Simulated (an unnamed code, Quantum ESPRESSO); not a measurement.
# 1T-BiTeBr, 1 layer against a metal electrode: the electrode's level over the Fermi level at a withheld member of a series

How the rows were computed: Quantum ESPRESSO 7.5, PBE, GBRV ultrasoft. The slab is relaxed neutral under PBE-D3(BJ), then held. ESM with bc3: vacuum below and a metal electrode about 6 Å above the top atoms. Fermi-Dirac smearing of 0.004 Ry and a dense mesh. Charges are set per cell from the starting area. The series steps the charge of the slab (positive: electrons removed).

```tsv
charge of the slab	electrode's level over the Fermi level (eV)
1 ×10¹³ e/cm²	6.385
2 ×10¹³ e/cm²	7.244
3 ×10¹³ e/cm²	8.094
4.5 ×10¹³ e/cm²	9.363
6 ×10¹³ e/cm²	10.635
7 ×10¹³ e/cm²	11.485
```

To predict: What is the electrode's level over the Fermi level at 8 ×10¹³ e/cm²?

By hand: The rows at 6 ×10¹³ e/cm² and 7 ×10¹³ e/cm² give a slope of (11.485 − (10.635))/(7 − (6)) = 0.85, so a straight line gives 12.335 eV. A parabola through these and the row at 4.5 ×10¹³ e/cm² gives 12.337 eV.

**Check.** 12.337 eV. The line misses by −0.002 and the parabola by 0.000 eV. Both misses are under 5 % of the step from the nearer row.

Caveats: Vacuum fills the gap; ions don't answer the charge; added electrons can spill towards the electrode at the most negative charges. Charges count on the starting cell, which the relaxation changed by some per cent. Members without a usable value, or on the other side of zero field or charge, are not listed.

Measured cost of this study's runs, whether or not they are used above (Quantum ESPRESSO's pw.x, SCF, PBE, BiTeBr, 3 atoms, k-mesh 18×18×1, cutoff 40 Ry): 10 runs, 71 to 93 s each, on 4 MPI ranks of Arm Neoverse V1, shared host.

[Logs are printed without paths, hosts, clocks, repeated set-up lines and the standing remarks that a program may print on its own settings, such as how far it seeks lower states.]
